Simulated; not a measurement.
## Simulated STM of Rh(110)-(3x1)-Gd, hollow site

What would an STM show on Rh(110)-(3x1)-Gd, hollow site at several biases?

Program: an electronic-structure code. Level of theory: plane-wave DFT, PBE, built-in PAW, in the first sound run; inputs show where later runs differ. Results are calculated unless marked as measured.

Most raw output is cut from this account.

## Step 1: The starting structure

The cell holds 16 atoms: 15 Rh and 1 Gd. Its edges and angles: a = 3.800 Å, b = 8.061 Å, c = 24.917 Å, α = 90.0°, β = 90.0°, γ = 90.0°. Vacuum lies along c.

## Step 2: Relaxing the slab

The structure is relaxed first, because levels and dipoles at a surface follow the positions of the outer atoms.

input.yaml

```yaml
crystal:
  lattice:
    - [3.8, 0.0, 0.0]
    - [0.0, 8.0610173055, 0.0]
    - [0.0, 0.0, 24.9169185349]
  atoms:
    - { symbol: Rh, position: [0.0, 0.0, 0.3411336754] }
    - { symbol: Rh, position: [0.0, 0.33333333, 0.3411336754] }
    - { symbol: Rh, position: [0.0, 0.66666667, 0.3411336754] }
    - { symbol: Rh, position: [0.5, 0.16666667, 0.3950529786] }
    - { symbol: Rh, position: [0.5, 0.5, 0.3950529786] }
    - { symbol: Rh, position: [0.5, 0.83333333, 0.3950529786] }
    - { symbol: Rh, position: [0.0, 0.0, 0.4489722817] }
    - { symbol: Rh, position: [0.0, 0.33333333, 0.4489722817] }
    - { symbol: Rh, position: [0.0, 0.66666667, 0.4489722817] }
    - { symbol: Rh, position: [0.5, 0.16666667, 0.5028915849] }
    - { symbol: Rh, position: [0.5, 0.5, 0.5028915849] }
    - { symbol: Rh, position: [0.5, 0.83333333, 0.5028915849] }
    - { symbol: Rh, position: [0.0, 0.0, 0.5568108881] }
    - { symbol: Rh, position: [0.0, 0.33333333, 0.5568108881] }
    - { symbol: Rh, position: [0.0, 0.66666667, 0.5568108881] }
    - { symbol: Gd, position: [0.5, 0.1666666667, 0.6588663246], spin: 7.0 }
magnetization:
  spin_polarized: true
kpoints:
  mp_grid: { grid: [7, 4, 1] }
hamiltonian:
  xc: pbe
scf:
  occupations: { method: fermi_dirac, width: 0.1 }
  convergence: { dr2_threshold: 1.0e-08 }
efield:
  axis: 3
  dipole_correction: true
  ramp_position: 0.97
  ramp_width: 0.06
relax:
  f_tol: 0.015
  max_steps: 90
  constraints: [{ sites: [0, 1, 2, 3, 4, 5] }]
output:
  write_potential: true
  write_density: true
  volumetric_format: npy
```

On the command line:

```bash
$ dft run input.yaml --threads 4 --pin off --max-ram 12288MiB --backend cpu --events-out ev --progress --plain --runs-dir out
```

Wall time 23 min (4 threads of Arm Neoverse V2, shared host); peak memory 3.7 GiB.

The steps of the relaxation:

| step | energy less that of the first step (eV) | largest force component (eV/Å) |
| --- | --- | --- |
| 1 | 0.0000 | 2.3868 |
| 2 | -0.6535 | 2.4775 |
| 3 | -1.2046 | 2.3467 |
| 4 | -1.6534 | 1.8543 |
| 5 | -1.9451 | 0.9263 |
| 6 | -2.0599 | 0.2244 |
| 7 | -2.0705 | 0.0565 |
| 8 | -2.0707 | 0.0135 |

Forces are held to the 4 operations that the run works with; a distortion that breaks them can't arise in this run.

The atoms that moved most (Å):

| atom | dx | dy | dz | length |
| --- | --- | --- | --- | --- |
| Gd16 | 0.000 | 0.000 | -1.013 | 1.013 |
| Rh11 | 0.000 | 0.013 | 0.083 | 0.084 |
| Rh12 | 0.000 | -0.013 | 0.083 | 0.084 |
| Rh15 | 0.000 | 0.000 | -0.066 | 0.066 |
| Rh10 | 0.000 | 0.000 | 0.065 | 0.065 |
| Rh7 | 0.000 | 0.002 | -0.045 | 0.045 |
| Rh8 | 0.000 | -0.002 | -0.045 | 0.045 |
| Rh14 | 0.000 | 0.032 | -0.009 | 0.033 |

Numbers from this step:

```
energy at zero smearing        : -105368.5572 eV
total moment                   : 7.053 μB
work function, upper face      : 2.722 eV
work function, lower face      : 4.638 eV
dipole along the normal        : 0.3244 e·Å
step between the vacuum levels : -1.916 eV
```

Site moment by atom:

| atom | site moment (μB) |
| --- | --- |
| Rh1 | 0.03 |
| Rh2 | 0.03 |
| Rh3 | 0.01 |
| Rh4 | 0.00 |
| Rh5 | 0.00 |
| Rh6 | 0.00 |
| Rh7 | 0.01 |
| Rh8 | 0.01 |
| Rh9 | 0.00 |
| Rh10 | -0.02 |
| Rh11 | -0.02 |
| Rh12 | -0.02 |
| Rh13 | -0.04 |
| Rh14 | -0.04 |
| Rh15 | -0.04 |
| Gd16 | 6.91 |

The relaxation took 8 steps and lowered the energy by 2.1 eV; the largest force on the free atoms ends at 0.014 eV/Å.

The work function of the upper face is 2.72 eV.

## Step 3: Images and spectra

This step: plane-wave DFT, PBE, built-in PAW; Tersoff-Hamann images.

In the Tersoff-Hamann model the current follows the density of the states between the Fermi level and the bias, at the tip's place. That density is a faint tail, so the mesh is dense, empty bands are added and converged tightly, and narrow windows give the spectrum.

input.yaml

```yaml
crystal:
  lattice:
    - [3.8, 0.0, 0.0]
    - [0.0, 8.0610173055, 0.0]
    - [0.0, 0.0, 24.9169185349]
  atoms:
    - { symbol: Rh, position: [0.0, 1.7e-09, 0.3411336754] }
    - { symbol: Rh, position: [0.0, 0.3333333317, 0.3411336754] }
    - { symbol: Rh, position: [0.0, 0.6666666667, 0.3411336754] }
    - { symbol: Rh, position: [0.5, 0.1666666667, 0.3950529786] }
    - { symbol: Rh, position: [0.5, 0.5000000017, 0.3950529786] }
    - { symbol: Rh, position: [0.5, 0.8333333317, 0.3950529786] }
    - { symbol: Rh, position: [0.0, 0.0002910832, 0.4471665523] }
    - { symbol: Rh, position: [0.0, 0.3330422502, 0.4471665523] }
    - { symbol: Rh, position: [0.0, 0.6666666667, 0.4477140257] }
    - { symbol: Rh, position: [0.5, 0.1666666667, 0.5054818235] }
    - { symbol: Rh, position: [0.5, 0.5015911574, 0.5062052242] }
    - { symbol: Rh, position: [0.5, 0.831742176, 0.5062052242] }
    - { symbol: Rh, position: [0.0, -0.0039813152, 0.5564676065] }
    - { symbol: Rh, position: [0.0, 0.3373146485, 0.5564676065] }
    - { symbol: Rh, position: [0.0, 0.6666666667, 0.5541562382] }
    - { symbol: Gd, position: [0.5, 0.1666666667, 0.6182014766], spin: 7.0 }
magnetization:
  spin_polarized: true
kpoints:
  mp_grid: { grid: [16, 8, 1] }
hamiltonian:
  xc: pbe
scf:
  occupations: { method: fermi_dirac, width: 0.05 }
  convergence: { dr2_threshold: 1.0e-09 }
  n_extra_bands: 31
efield:
  axis: 3
  dipole_correction: true
  ramp_position: 0.97
  ramp_width: 0.06
output:
  band_densities:
    - { e_range: [-0.3, 0] }
    - { e_range: [-1.0, 0] }
    - { e_range: [-2.0, 0] }
    - { e_range: [0, 0.3] }
    - { e_range: [0, 1.0] }
    - { e_range: [0, 2.0] }
    - { e_range: [-2.0, -1.8] }
    - { e_range: [-1.8, -1.6] }
    - { e_range: [-1.6, -1.4] }
    - { e_range: [-1.4, -1.2] }
    - { e_range: [-1.2, -1.0] }
    - { e_range: [-1.0, -0.8] }
    - { e_range: [-0.8, -0.6] }
    - { e_range: [-0.6, -0.4] }
    - { e_range: [-0.4, -0.2] }
    - { e_range: [-0.2, 0.0] }
    - { e_range: [0.0, 0.2] }
    - { e_range: [0.2, 0.4] }
    - { e_range: [0.4, 0.6] }
    - { e_range: [0.6, 0.8] }
    - { e_range: [0.8, 1.0] }
    - { e_range: [1.0, 1.2] }
    - { e_range: [1.2, 1.4] }
    - { e_range: [1.4, 1.6] }
    - { e_range: [1.6, 1.8] }
    - { e_range: [1.8, 2.0] }
  band_residual_tolerance: 0.0001
  dos: { projected: true, e_range: [-5, 4] }
  write_potential: true
  write_density: true
  volumetric_format: npy
```

Elapsed: 31 min, on 4 threads; peak memory 11 GiB.

Numbers from this step:

- energy at zero smearing: -105368.5743 eV
- total moment: 7.094 μB
- work function, upper face: 2.718 eV
- work function, lower face: 4.642 eV
- dipole along the normal: 0.3256 e·Å
- decay constant at -0.3 V: 0.8286 Å⁻¹
- decay constant at -1 V: 0.8771 Å⁻¹
- decay constant at -2 V: 0.9166 Å⁻¹
- decay constant at +0.3 V: 0.8034 Å⁻¹
- decay constant at +1 V: 0.7021 Å⁻¹
- step between the vacuum levels: -1.924 eV

Tip height over the top atom over a1 and a2. Constant current at the density 4.335e-05 e/Å^3, sample bias +0.3 V.

Values in Å, 12 rows by 16 columns, each cell a mean:
```
4.00 4.00 3.99 3.99 3.98 3.98 3.97 3.97 3.97 3.97 3.97 3.98 3.98 3.99 4.00 4.00
3.61 3.61 3.60 3.60 3.59 3.58 3.57 3.57 3.56 3.57 3.57 3.58 3.59 3.60 3.61 3.61
3.14 3.14 3.13 3.12 3.11 3.10 3.08 3.08 3.08 3.08 3.09 3.10 3.11 3.13 3.14 3.14
2.82 2.82 2.81 2.79 2.77 2.76 2.74 2.73 2.73 2.74 2.75 2.76 2.78 2.80 2.81 2.82
2.93 2.92 2.91 2.90 2.88 2.87 2.85 2.84 2.84 2.85 2.86 2.87 2.89 2.91 2.92 2.92
3.36 3.35 3.35 3.34 3.32 3.31 3.30 3.30 3.30 3.30 3.31 3.32 3.33 3.34 3.35 3.35
3.80 3.80 3.79 3.79 3.78 3.77 3.76 3.76 3.76 3.76 3.77 3.77 3.78 3.79 3.80 3.80
4.13 4.13 4.13 4.12 4.12 4.11 4.11 4.10 4.10 4.10 4.11 4.11 4.12 4.13 4.13 4.13
4.35 4.35 4.34 4.34 4.34 4.33 4.33 4.32 4.32 4.32 4.33 4.33 4.34 4.34 4.35 4.35
4.43 4.43 4.43 4.43 4.42 4.42 4.41 4.41 4.41 4.41 4.41 4.42 4.42 4.43 4.43 4.43
4.41 4.41 4.40 4.40 4.40 4.39 4.39 4.38 4.38 4.39 4.39 4.39 4.40 4.40 4.41 4.41
4.27 4.27 4.27 4.26 4.26 4.25 4.25 4.25 4.25 4.25 4.25 4.26 4.26 4.27 4.27 4.27
```
Columns: a1 from 0 to 0.963; rows upwards: a2 from 0 to 0.963.

Tip height over the top atom over a1 and a2. Constant current at the density 3.190e-05 e/Å^3, sample bias -0.3 V.

Ten even steps from '_' (2.86 Å) to '@' (4.41 Å):
```
######################################################
##############****************************############
**************++++++++++++++++++++++++++++************
======================================================
------------------------------------------------------
::::::::::::::::::::::::::::::::::::::::::::::::::::::
......................................................
______________________________________________________
______________________________________________________
______________________________________________________
......................................................
::::::::::::::::::::::::::::::::::::::::::::::::::::::
------------------------------------------------------
======================================================
**************++++++++++++++++++++++++++++************
##############****************************############
######################################################
%%%%%%%%%%%%%%%%%%%%%%%%%%%%%%%%%%%%%%%%%%%%%%%%%%%%%%
@@@@@@@@@@@@@@@@@@@@@@@@@@@@@@@@@@@@@@@@@@@@@@@@@@@@@@
@@@@@@@@@@@@@@@@@@@@@@@@@@@@@@@@@@@@@@@@@@@@@@@@@@@@@@
@@@@@@@@@@@@@@@@@@@@@@@@@@@@@@@@@@@@@@@@@@@@@@@@@@@@@@
@@@@@@@@@@@@@@@@@@@@@@@@@@@@@@@@@@@@@@@@@@@@@@@@@@@@@@
@@@@@@@@@@@@@@@@@@@@@@@@@@@@@@@@@@@@@@@@@@@@@@@@@@@@@@
@@@@@@@@@@@@@@@@@@@@@@@@@@@@@@@@@@@@@@@@@@@@@@@@@@@@@@
@@@@@@@@@@@@@@@@@@@@@@@@@@@@@@@@@@@@@@@@@@@@@@@@@@@@@@
@@@@@@@@@@@@@@@@@@@@@@@@@@@@@@@@@@@@@@@@@@@@@@@@@@@@@@
%%%%%%%%%%%%%%%%%%%%%%%%%%%%%%%%%%%%%%%%%%%%%%%%%%%%%%
```
Columns: a1 from 0 to 0.963; rows upwards: a2 from 0 to 0.963.

Tip height over the top atom over a1 and a2. Constant current at the density 3.393e-05 e/Å^3, sample bias -0.3 V, tip polarisation 0.4 along the up spin.

Ten even steps from '_' (2.82 Å) to '@' (4.42 Å):
```
######################################################
################************************##############
******************++++++++++++++++++++****************
++++++++========================================++++++
------------------------------------------------------
::::::::::::::::::::::::::::::::::::::::::::::::::::::
......................................................
______________________________________________________
______________________________________________________
______________________________________________________
......................................................
::::::::::::::::::::::::::::::::::::::::::::::::::::::
------------------------------------------------------
++++++++========================================++++++
******************++++++++++++++++++++****************
################************************##############
######################################################
%%%%%%%%%%%%%%%%%%%%%%%%%%%%%%%%%%%%%%%%%%%%%%%%%%%%%%
@@@@@@@@@@@@@@@@@@@@@@@@@@@@@@@@@@@@@@@@@@@@@@@@@@@@@@
@@@@@@@@@@@@@@@@@@@@@@@@@@@@@@@@@@@@@@@@@@@@@@@@@@@@@@
@@@@@@@@@@@@@@@@@@@@@@@@@@@@@@@@@@@@@@@@@@@@@@@@@@@@@@
@@@@@@@@@@@@@@@@@@@@@@@@@@@@@@@@@@@@@@@@@@@@@@@@@@@@@@
@@@@@@@@@@@@@@@@@@@@@@@@@@@@@@@@@@@@@@@@@@@@@@@@@@@@@@
@@@@@@@@@@@@@@@@@@@@@@@@@@@@@@@@@@@@@@@@@@@@@@@@@@@@@@
@@@@@@@@@@@@@@@@@@@@@@@@@@@@@@@@@@@@@@@@@@@@@@@@@@@@@@
@@@@@@@@@@@@@@@@@@@@@@@@@@@@@@@@@@@@@@@@@@@@@@@@@@@@@@
%%%%%%%%%%%%%%%%%%%%%%%%%%%%%%%%%%%%%%%%%%%%%%%%%%%%%%
```
Columns: a1 from 0 to 0.963; rows upwards: a2 from 0 to 0.963.

Tip height over the top atom over a1 and a2. Constant current at the density 6.403e-05 e/Å^3, sample bias -1 V, tip polarisation 0.4 along the up spin.

Ten even steps from '0' (2.80 Å) to '9' (4.41 Å):
```
777777777777777777777777777
777777777666666666677777777
666666666555555555566666666
555554444444444444444445555
333333333333333333333333333
222222222222222222222222222
111111111111111111111111111
111110000000000000000001111
000000000000000000000000000
111110000000000000000001111
111111111111111111111111111
222222222222222222222222222
333333333333333333333333333
555554444444444444444445555
666666666555555555566666666
777777777666666666677777777
777777777777777777777777777
888888888888888888888888888
999999999999999999999999999
999999999999999999999999999
999999999999999999999999999
999999999999999999999999999
999999999999999999999999999
999999999999999999999999999
999999999999999999999999999
999999999999999999999999999
888888888888888888888888888
```
Columns: a1 from 0 to 0.963; rows upwards: a2 from 0 to 0.963.

Density over a1 and a2. Constant height 4 Å over the top atom, sample bias -0.3 V, tip polarisation 0.4 along the up spin.

Ten even steps from '_' (0.72 × 1e-5 e/Å³) to '@' (7.09 × 1e-5 e/Å³):
```
++++++++++====================================++++++++
------------------------------------------------------
::::::::::::::::::::::::::::::::::::::::::::::::::::::
......................................................
......................................................
______________________________________________________
______________________________________________________
______________________________________________________
______________________________________________________
______________________________________________________
______________________________________________________
______________________________________________________
......................................................
......................................................
::::::::::::::::::::::::::::::::::::::::::::::::::::::
------------------------------------------------------
++++++++++====================================++++++++
******************************************************
######################################################
%%%%%%%%%%%%%%%%%%%%%%%%%%%%%%%%%%%%%%%%%%%%%%%%%%%%%%
@@@@@@@@@@@@@@@@@@@@@@@@@@@@@@@@@@@@@@@@@@@@@@@@@@@@@@
@@@@@@@@@@@@@@@@@@@@@@@@@@@@@@@@@@@@@@@@@@@@@@@@@@@@@@
@@@@@@@@@@@@@@@@@@@@@@@@@@@@@@@@@@@@@@@@@@@@@@@@@@@@@@
@@@@@@@@@@@@@@@@@@@@@@@@@@@@@@@@@@@@@@@@@@@@@@@@@@@@@@
%%%%%%%%%%%%%%%%%%%%%%%%%%%%%%%%%%%%%%%%%%%%%%%%%%%%%%
######################################################
******************************************************
```
Columns: a1 from 0 to 0.963; rows upwards: a2 from 0 to 0.963.

The local density of states 4 A over the top atom by energy, zero at the Fermi level; values in e/(Å³ eV):

| energy (eV) | mean over the cell | over Gd (atom 16) |
| --- | --- | --- |
| -1.90 | 7.4e-6 | 1.7e-5 |
| -1.70 | 6.8e-6 | 1.4e-5 |
| -1.50 | 1.9e-5 | 3.9e-5 |
| -1.30 | 3.6e-5 | 7.6e-5 |
| -1.10 | 4.8e-5 | 9.6e-5 |
| -0.90 | 4.2e-5 | 1.0e-4 |
| -0.70 | 4.0e-5 | 9.0e-5 |
| -0.50 | 3.4e-5 | 7.5e-5 |
| -0.30 | 6.1e-5 | 1.2e-4 |
| -0.10 | 1.3e-4 | 2.6e-4 |
| 0.10 | 1.5e-4 | 3.0e-4 |
| 0.30 | 1.1e-4 | 2.1e-4 |
| 0.50 | 9.4e-5 | 1.9e-4 |
| 0.70 | 2.4e-4 | 5.4e-4 |
| 0.90 | 0.00104 | 0.00233 |
| 1.10 | 0.00252 | 0.00570 |
| 1.30 | 0.00269 | 0.00583 |
| 1.50 | 0.00275 | 0.00574 |
| 1.70 | 0.00146 | 0.00259 |
| 1.90 | 0.00177 | 0.00267 |

Spin polarisation of the vacuum states at 4 A against energy, zero at the Fermi level:

| energy (eV) | mean over the cell | over Gd (atom 16) |
| --- | --- | --- |
| -1.90 | 0.146 | 0.120 |
| -1.70 | 0.0860 | 0.0847 |
| -1.50 | 0.379 | 0.403 |
| -1.30 | 0.0862 | 0.0870 |
| -1.10 | 0.0606 | 0.0492 |
| -0.90 | 0.0713 | 0.0874 |
| -0.70 | 0.196 | 0.205 |
| -0.50 | 0.124 | 0.104 |
| -0.30 | 0.232 | 0.240 |
| -0.10 | 0.128 | 0.140 |
| 0.10 | 0.0759 | 0.0838 |
| 0.30 | 0.0369 | 0.0141 |
| 0.50 | 0.0984 | 0.0986 |
| 0.70 | 0.336 | 0.366 |
| 0.90 | 0.354 | 0.407 |
| 1.10 | 0.764 | 0.764 |
| 1.30 | -0.263 | -0.269 |
| 1.50 | -0.617 | -0.665 |
| 1.70 | -0.229 | -0.295 |
| 1.90 | -0.101 | -0.396 |

(Part 1 of 2 ends here.)

[Logs are printed without paths, hosts, clocks, repeated set-up lines and the standing remarks that a program may print on its own settings, such as how far it seeks lower states.]

[Hosts, paths, dates, database ids (printed as entryN), source tags and the programs' standing remarks are cut or masked in the printed files.]
